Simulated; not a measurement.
# From PBE to G0W0: PtS2 (1T monolayer)

How far does one-shot GW move the PBE gap of PtS2 (1T monolayer)?

Method: PBE, then G0W0 on it, plane waves, PAW.

**1. The starting structure**

The cell holds 3 atoms: 1 Pt and 2 S. Cell: a = 3.541 Å, b = 3.541 Å, c = 28.200 Å, α = 90.0°, β = 90.0°, γ = 120.0°. Vacuum lies along c.

The structure was relaxed with PBE-D3(BJ). The runs that relaxed it are not among those shown. Spin-orbit coupling is left out unless a step names it. The default PAW set here is soft_2. Its files were made with PBE. The Coulomb interaction is cut off across the vacuum.

**2. The PBE band structure**

Levels along a band path and on the mesh show where this functional puts the band edges.

This step: DFT, PBE, plane waves, PAW.

Input file input.yaml:

```yaml
crystal:
  lattice:
    - [3.5414133322, 0.0, 0.0]
    - [-1.7707066661, 3.066953911, 0.0]
    - [0.0, 0.0, 28.2]
  atoms:
    - { symbol: Pt, position: [0.0, 0.0, 0.5] }
    - { symbol: S, position: [0.3333333333, 0.6666666667, 0.5440360165] }
    - { symbol: S, position: [0.6666666667, 0.3333333333, 0.4559639835] }
  periodic: [true, true, false]
kpoints:
  mp_grid: { grid: [6, 6, 1] }
  band_path:
    path:
      - [0, 0, 0]
      - [0.5, 0, 0]
      - [0.3333333333333, 0.3333333333333, 0]
      - [0, 0, 0]
    npoints: 10
hamiltonian:
  xc: pbe
scf:
  occupations: { method: fermi_dirac, width: 0.02 }
  n_extra_bands: 5
output:
  eigenvalues: true
  write_density: true
  write_potential: true
  elf: true
  volumetric_format: npy
```

Started as:

```bash
> dft run input.yaml --threads 4 --pin off --max-ram 17510MiB --backend cpu --events-out ev --progress --plain --runs-dir out
```

Numbers of over 12 decimals in the logs are rounded to 6 here.

Output:

```text
scf.n_extra_bands = 5 over 15 filled bands (N_el = 30.0): the run solves 20 bands
Engine: dft, aarch64-unknown-linux-gnu
Pseudopotentials: kind: paw
Pseudopotential: Pt, paw, valence charge 18, recommended cutoff 420 eV (normal), Pt.paw
Pseudopotential: S, paw, valence charge 6, recommended cutoff 420 eV (normal), S.paw
Functional definition: PBE
  parameter kappa = 0.804
  parameter beta = 0.066725
  exchange = pbe_x(kappa = kappa, mu = beta*pi^2/3)
  correlation = pbe_c(beta = beta)
Crystal: 3 atoms, lattice volume = 306.290 Å³
Basis set: ecut = 420 eV, 5945 PW (Γ)
Bands: 20, of which v1, the nominal top of the filled ones, is band 15 counted from 1 (14 counted from 0)
Symmetry: 12 space group operations
Space group: P-3m1 (ITA 164), of the structure as read, at distance tolerance 6.7e-5 Å
k-points: 7 of 36
Non-local potential: Pt, projectors of the file, l = 0: 3, l = 1: 2, l = 2: 2, l = 3: 1
Non-local potential: S, projectors of the file, l = 0: 2, l = 1: 2, l = 2: 2
PAW form: soft (Blöchl's): semilocal exchange-correlation on the pseudo side does not see the compensation charge
PAW one-centre angular grid: Pt, 590 points (default); XC on 64 Gauss nodes
PAW one-centre angular grid: S, 110 points (default); XC on 64 Gauss nodes
Initial density: superposition of atomic densities (neutral atoms: chi_scale 0, normalization atom), corrected by the library's trained network
Initial wavefunctions: pseudopotential atomic-orbital guess
Functional: x = pbe(κ = 0.804, μ = 0.219515), c = pbe(β = 0.066725)
SCF iter   1: F=—  HF=-14328.245941 eV  |F-HF|=—  |Δ(HF+E_count)|=         —  Δρ=1.20e-3  dr2=3.50e-3  ethr=1.77e-3  ⟨swp⟩=14.9  Hψ=1332  notcnv=0
preconditioner: auto → none  [insulator: Δε(μ)=2.086 eV  Ē_g=9.986 eV  σ=0.020 eV  W_gap=1.00  n_scr=16 (ndim 8)  ℏωp=10.0 eV  f_vac=0.779  D(μ)=0.00/eV (n_scr^D=0)  ε∞_Penn≈2.0]
SCF iter   2: F=—  HF=-14328.246205 eV  |F-HF|=—  |Δ(HF+E_count)|=   2.64e-4  Δρ=7.59e-4  dr2=1.96e-3  ethr=1.17e-5  ⟨swp⟩=4.6  Hψ=454  notcnv=0  defer=7
SCF iter   3: F=—  HF=-14328.246298 eV  |F-HF|=—  |Δ(HF+E_count)|=   9.31e-5  Δρ=4.91e-4  dr2=1.14e-3  ethr=6.53e-6  ⟨swp⟩=3.1  Hψ=290  notcnv=0  defer=7
SCF iter   4: F=—  HF=-14328.246259 eV  |F-HF|=—  |Δ(HF+E_count)|=   3.99e-5  Δρ=1.51e-4  dr2=3.27e-5  ethr=3.79e-6  ⟨swp⟩=2.9  Hψ=209  notcnv=0  defer=7
SCF iter   5: F=—  HF=-14328.246433 eV  |F-HF|=—  |Δ(HF+E_count)|=   1.75e-4  Δρ=3.80e-5  dr2=1.35e-6  ethr=1.09e-7  ⟨swp⟩=3.6  Hψ=327  notcnv=0  defer=7
SCF iter   6: F=—  HF=-14328.246439 eV  |F-HF|=—  |Δ(HF+E_count)|=   5.30e-6  Δρ=1.10e-5  dr2=3.59e-7  ethr=4.51e-9  ⟨swp⟩=3.1  Hψ=302  notcnv=0  defer=7
SCF iter   7: F=-14328.246439 eV  HF=-14328.246439 eV  |F-HF|=3.55e-8  |Δ(HF+E_count)|=   3.03e-8  Δρ=3.48e-6  dr2=4.23e-8  ethr=3.33e-10  ⟨swp⟩=12.7  Hψ=570  notcnv=0
SCF 1 converged in 7 iterations: F = -14328.246439 eV  dr2 = 4.23e-8
  greatest PAW one-centre occupation: 1.000 electrons in one spin orbital (limit 2), on the Pt atom at site 0 (counted from 0), in its partial waves of l = 0
NSCF: frozen V_eff on 31 k-points
WARN: The output density's exchange-correlation potential varies sharply where the density is thin. Do not read a vacuum level from v_tot or v_xc, or from such a field of the output density. On a cell that repeats whose density bears no net charge and no dipole along the vacuum's axis use v_es (v_loc + v_h of the components); under efield.dipole_correction with no amplitude use v_es + v_field, which holds any externa [...]
SCF converged after 7 iterations
Free energy (F): -14328.246439 eV
Harris-Foulkes:  -14328.246439 eV  (|F-HF|=3.55e-8)
Internal energy: -14328.246439 eV  (E = F + TS)
E sigma→0 (E₀):  -14328.246439 eV
Fermi energy:    -5.318832 eV
--- Per-component energies (eV) ---
  E_band       = -807.758741
  E_kinetic    = 849.620008
  E_local      = -47256.722164  (includes V_loc(G=0)·N_el)
  E_nonlocal   = 255.114197
  E_hartree    = 23059.524190
  E_xc         = -455.602127
  E_vxc        = -477.173239  (∫ρ·V_xc dr)
  E_paw        = -10653.850784  (= ΣΔE_a)
  E_vpaw       = -297.628611  (= ΣTr[D̂ρ^β])
  E_aug_tail   = 0.000193  (compensation charges beyond the density's cutoff)
  E_ewald      = 19873.670048
  E_smearing   = -0.000000  (= −TS)
  E_closure    = -0.000000  (closes the sum)
  Σ components = -14328.246439   (vs F -14328.246439, Δ=0.00e0)
--- Band table (eV; the first three rows and the last of 7) ---
  k-point 0: bands = [... 11 lower, -7.1732, -7.0611, -6.5935, -6.5935, -3.1058, -3.1058, -0.9144 (-0.9148°), -0.5601, ... 1 higher]
  k-point 1: bands = [... 11 lower, -8.0824, -6.6567, -6.5251, -6.3704, -4.2806, -3.4435, -0.2274 (-0.2288°), -0.0362, ... 1 higher]
  k-point 2: bands = [... 11 lower, -8.4692, -7.5315, -7.1655, -6.7920, -4.1520, -3.4839, -0.6156, 1.0071, ... 1 higher]
  k-point 6: bands = [... 11 lower, -8.8153, -8.6512, -7.0475, -7.0475, -4.1747, -4.1747, 0.5244, 2.6053, ... 1 higher]
  ° read free of the cell's end (the report's vacuum.weakly_bound_levels)
```

Elapsed: 2.8 s, on 4 threads of Arm Neoverse V1, shared host; peak memory 0.52 GiB; 8.9 s of CPU time.

The column dr2 measures how far the density is from self-consistency, as an energy; F and HF (Harris–Foulkes) agree once it is small.

This step gave:

- filled bands: 15
- gap: 1.820 eV
- valence top at: k = (0.150, 0.000, 0.000)
- conduction bottom at: k = (0.250, 0.000, 0.000)
- least direct gap: 1.941 eV
- cell height: 28.20 Å
- thickness between outer atoms: 2.484 Å
- ionisation potential (top face): 6.361 eV
- electron affinity (top face): 4.541 eV

Over mesh and path the gap is 1.820 eV, from k = (0.150, 0.000, 0.000) to k = (0.250, 0.000, 0.000). The least direct gap found is 1.941 eV, at k = (0.200, 0.000, 0.000). On the 6×6×1 mesh alone the same run gives 2.082 eV, so that mesh misses an edge of PBE: 2.082 − 1.820 = +0.262 eV. The program's warnings for this run: xc potential rough in thin density.

The electronic bands at the labelled points (eV, zero at the top of the highest nominally filled band):

```csv
point,band 12,band 13,band 14,band 15,band 16,band 17,band 18,band 19
Γ,-0.81,-0.70,-0.23,-0.23,3.26,3.26,5.45,5.80
halfway,-2.02,-0.43,-0.35,-0.15,1.82,2.82,6.26,6.78
M,-2.11,-1.96,-1.67,-1.42,2.89,3.03,5.53,6.75
halfway,-2.23,-2.22,-1.09,-0.73,2.32,2.68,6.25,7.82
K,-2.45,-2.29,-0.69,-0.69,2.19,2.19,6.89,8.97
halfway,-2.05,-0.80,-0.45,0.00,2.11,2.22,6.94,7.01
Γ,-0.81,-0.70,-0.23,-0.23,3.26,3.26,5.45,5.80
```

Valence density in the ca plane at fractional y = 0.000, with atoms of Pt within 0.2 Å of it. It is the smooth field of the valence electrons, not physical close to the nuclei.

Ten steps, logarithmic in the rise over the least value, from '0' (0 e/Å³) to '9' (11 e/Å³), each cell a mean:
```
00000000000000000001247998631000000000000000
00000000000000000001235776421000000000000000
00000000000000000011233343322100000000000000
00000000000000000012332222332210000000000000
00000000000000000012332222332210000000000000
00000000000000000012233333332110000000000000
00000000000000000001234554321100000000000000
00000000000000000001236887521000000000000000
00000000000000000001248999631000000000000000
```
Columns run along c (16.0 Å, from fractional 0.19 to 0.76 of the cell), rows up along a (3.5 Å). Atoms in or near the plane, at fractional coordinates: Pt at (0.50, 0.00).

Electrostatic potential energy in the ca plane at fractional y = 0.000, with atoms of Pt within 0.2 Å of it. With pseudopotentials it is smooth inside the atoms' cores, unlike the true potential.

Ten even steps from '0' (-49 eV) to '9' (0 eV), each cell a mean:
```
99999999999999999999960000389999999999999999
99999999999999999999984102789999999999999999
99999999999999999999988777889999999999999999
99999999999999999998888998888999999999999999
99999999999999999998888999888999999999999999
99999999999999999999888888888999999999999999
99999999999999999999987446889999999999999999
99999999999999999999971000589999999999999999
99999999999999999999860000389999999999999999
```
Columns run along c (16.0 Å, from fractional 0.19 to 0.76 of the cell; values clipped at the 3rd and 97th percentile), rows up along a (3.5 Å). Atoms in or near the plane, at fractional coordinates: Pt at (0.50, 0.00).

**3. G0W0 on the 6×6×1 mesh**

G0W0 replaces the xc potential by a self-energy built once from the orbitals of the start. Levels are corrected in the window of bands that the input names, at points of the mesh.

This step: G0W0 on PBE, plane waves, PAW.

input.yaml, the sections that differ from step 2:

```yaml
kpoints:
  mp_grid: { grid: [6, 6, 1] }
scf:
  occupations: { method: fixed }
  convergence: { dr2_threshold: 1.0e-10 }
gw:
  n_empty_bands: 283
  ecut_chi: 55.0
  qp_bands: [v2, c2]
  qp_kpoints: band_edges
  screening: { model: contour_deformation }
# crystal, hamiltonian: as in step 2
# output: removed
```

Output:

```text
[...]
Crystal: 3 atoms, lattice volume = 306.290 Å³
Basis set: ecut = 420 eV, 5945 PW (Γ)
Bands: 19, of which v1, the nominal top of the filled ones, is band 15 counted from 1 (14 counted from 0)
Symmetry: 12 space group operations
[...]
k-points: 7 of 36
[...]
SCF iter   1: F=—  HF=-14328.244903 eV  |F-HF|=—  |Δ(HF+E_count)|=         —  Δρ=1.19e-3  dr2=3.48e-3  ethr=1.77e-3  ⟨swp⟩=7.9  Hψ=874  notcnv=0  defer=13
[...]
SCF iter   8: F=-14328.246439 eV  HF=-14328.246439 eV  |F-HF|=3.27e-11  |Δ(HF+E_count)|=   1.03e-9  Δρ=2.42e-7  dr2=6.76e-11  ethr=1.00e-12  ⟨swp⟩=15.0  Hψ=1112  notcnv=0
SCF 1 converged in 8 iterations: F = -14328.246439 eV  dr2 = 6.76e-11
[...]
NSCF: frozen V_eff on 7 k-points
G₀W₀ screening: q 1/7
[... further progress lines ...]
SCF converged after 8 iterations
Free energy (F): -14328.246439 eV
[...]
Internal energy: -14328.246439 eV  (E = F + TS)
E sigma→0 (E₀):  -14328.246439 eV
Fermi energy:    -6.362947 eV
[...]
--- Band table (eV; the first three rows and the last of 7) ---
  k-point 0: bands = [... 11 lower, -7.1731, -7.0611, -6.5935, -6.5935, -3.1058, -3.1058, -0.9144, -0.5601]
  k-point 1: bands = [... 11 lower, -8.0823, -6.6567, -6.5250, -6.3704, -4.2805, -3.4435, -0.2273, -0.0362]
  k-point 2: bands = [... 11 lower, -8.4691, -7.5315, -7.1654, -6.7919, -4.1520, -3.4838, -0.6156, 1.0071]
  k-point 6: bands = [... 11 lower, -8.8152, -8.6512, -7.0474, -7.0474, -4.1747, -4.1747, 0.5244, 2.6054]
--- G₀W₀: contour deformation, 6 samples at zero and on the imaginary axis and 1 off it, 36 q-points, 283 empty bands' worth ---
  eigenvalues of the whole cell's RPA ε∞ on this k-mesh (on a slab, of 1 + 4πα/V) = 1.1519, 3.4696, 3.4696; static W/v taken at q = 0 is 0.503870
  gw.qp_kpoints: band_edges: 6 of 7 stored k-points solved, in 1 pass; an edge of the gap read off the rows below is read off those points alone
    valence top: of the k-points left out ik 3 came nearest to being solved in a further pass, in band 15 (counted from 1, as in the quasiparticle table): it holds the edge there only if its correction is more favourable than any solved in that band by at least 1.348 eV; those differ by 0.102 eV
    conduction bottom: of the k-points left out ik 3 came nearest to being solved in a further pass, in band 16 (counted from 1, as in the quasiparticle table): it holds the edge there only if its correction is more favourable than any solved in that band by at least 0.814 eV; those differ by 0.063 eV
    ik  band        ε_KS         Σx   Σc(E_QP)       V_xc       Z   E_QP_lin       E_QP  E_QP is
     0    14     -6.5935   -18.2928     1.7752   -16.3622  0.7179    -6.7496    -6.7489  root
     0    15     -6.5935   -18.2928     1.7752   -16.3622  0.7179    -6.7496    -6.7489  root
     0    16     -3.1058   -16.8861    -3.0973   -20.8476  0.6978    -2.1795    -2.2416  root
     0    17     -3.1058   -16.8861    -3.0973   -20.8476  0.6978    -2.1795    -2.2416  root
     1    14     -6.5250   -20.3722     2.1675   -18.0358  0.7202    -6.6948    -6.6939  root
     1    15     -6.3704   -23.1652     2.8290   -20.1057  0.7176    -6.6026    -6.6009  root
     1    16     -4.2805   -16.2363    -2.6403   -19.6776  0.7309    -3.4572    -3.4795  root
     1    17     -3.4435   -16.3765    -3.0699   -20.3299  0.7074    -2.5188    -2.5600  root
     2    14     -7.1654   -22.7295     2.8774   -19.6350  0.7127    -7.3841    -7.3825  root
     2    15     -6.7919   -22.1997     2.9169   -19.0254  0.7068    -7.0517    -7.0492  root
     2    16     -4.1520   -16.7782    -2.7674   -20.3620  0.7254    -3.3109    -3.3356  root
     2    17     -3.4838   -16.3779    -3.1477   -20.4144  0.7056    -2.5537    -2.5950  root
     4    14     -6.8149   -24.6125     3.3024   -21.0660  0.7095    -7.0611    -7.0590  root
     4    15     -6.3629   -20.7687     2.3987   -18.1472  0.7166    -6.5873    -6.5858  root
     4    16     -4.2518   -15.3916    -2.8236   -19.0198  0.7272    -3.4238    -3.4472  root
     4    17     -4.1367   -16.5923    -2.9033   -20.3449  0.7250    -3.2599    -3.2874  root
     5    14     -7.6222   -22.7172     3.3509   -19.0941  0.6894    -7.8980    -7.8943  root
     5    15     -6.7940   -23.4666     3.0402   -20.1881  0.7115    -7.0342    -7.0322  root
     5    16     -4.1827   -16.0050    -2.8158   -19.6329  0.7243    -3.3459    -3.3706  root
     5    17     -3.6547   -17.1639    -3.2379   -21.2894  0.7098    -2.7292    -2.7671  root
     6    14     -7.0474   -25.6555     3.6213   -21.7795  0.7058    -7.3045    -7.3021  root
     6    15     -7.0474   -25.6555     3.6213   -21.7795  0.7058    -7.3045    -7.3021  root
     6    16     -4.1747   -16.2263    -2.9963   -20.0620  0.7223    -3.3081    -3.3353  root
     6    17     -4.1747   -16.2263    -2.9963   -20.0620  0.7223    -3.3081    -3.3353  root
```

Wall time 56 s (4 threads); peak memory 1.6 GiB.

Numbers from this step:

| Property | Result |
| --- | --- |
| bands summed | 298 |
| plane waves in the screening matrix | 287 |
| q-points in the mesh | 36 |
| G0W0 gap over the corrected points | 3.106 eV |
| k of the valence top | 0.1667, 0.1667, 0 |
| k of the conduction bottom | 0, 0.1667, 0 |
| starting gap on the mesh | 2.082 eV |
| Z at the valence top | 0.7166 |
| Z at the conduction bottom | 0.7309 |
| least direct G0W0 gap over the corrected points | 3.121 eV |

Over 6 of 7 irreducible mesh points the G0W0 gap is 3.106 eV, from k = (0.167, 0.167, 0.000) to k = (0.000, 0.167, 0.000). The PBE gap of this run on the mesh is 2.082 eV. The two states that bound the G0W0 gap lie that far apart at the start, so the correction of the gap is 3.106 − 2.082 = +1.024 eV.

Labels follow the order of the start: v1 is the top filled band, c1 the lowest empty one; levels that stay degenerate share a row, the window can cut a multiplet, doubted levels are not marked in this list, bands outside the window were not corrected, and the list may be a part of the corrected levels. Levels before and after the correction, in eV, zero at the valence-band top of each column:

```csv
,conduction bottom,valence top
Kohn-Sham,2.08,0.00
G0W0,3.11,0.00
```

```csv
,level,occupation,energy (eV)
Kohn-Sham,(0 0.167 0) v2,2,-0.162
Kohn-Sham,(0 0.167 0) v1,2,-0.007
Kohn-Sham,(0 0.167 0) c1,0,2.082
Kohn-Sham,(0 0.167 0) c2,0,2.919
Kohn-Sham,(0.167 0.167 0) v2,2,-0.452
Kohn-Sham,(0.167 0.167 0) v1,2,0.000
Kohn-Sham,(0.167 0.167 0) c1,0,2.111
Kohn-Sham,(0.167 0.167 0) c2,0,2.226
G0W0,(0 0.167 0) v2,2,-0.108
G0W0,(0 0.167 0) v1,2,-0.015
G0W0,(0 0.167 0) c1,0,3.106
G0W0,(0 0.167 0) c2,0,4.026
G0W0,(0.167 0.167 0) v2,2,-0.473
G0W0,(0.167 0.167 0) v1,2,0.000
G0W0,(0.167 0.167 0) c1,0,3.139
G0W0,(0.167 0.167 0) c2,0,3.298
```

The parts of the quasiparticle energy for the two states that bound the G0W0 gap, in eV on the run's own scale (QP = start + Σx + Σc − Vxc, with Σc at the quasiparticle energy):

```csv
edge,k,band,start,Σx,Σc,Vxc,Z,QP
valence top,"(0.167, 0.167, 0.000)",15,−6.363,−20.769,2.399,−18.147,0.717,−6.586
conduction bottom,"(0.000, 0.167, 0.000)",16,−4.280,−16.236,−2.640,−19.678,0.731,−3.479
```

(Continued in part 2 of 2.)

[Paths, hosts, dates, memory and timing lines, banners, echoed tables and standing remarks are left out of the program output.]

[Logs are printed without paths, hosts, clocks, repeated set-up lines and the standing remarks that a program may print on its own settings, such as how far it seeks lower states.]

[Runs of the session that timed out or met a known fault of the program may be left out.]

[Cells called generated may have been cut or substituted from an entry of the Crystallography Open Database or the Materials Project.]

[Hosts, paths, dates, database ids (printed as entryN), source tags and the programs' standing remarks are cut or masked in the printed files.]
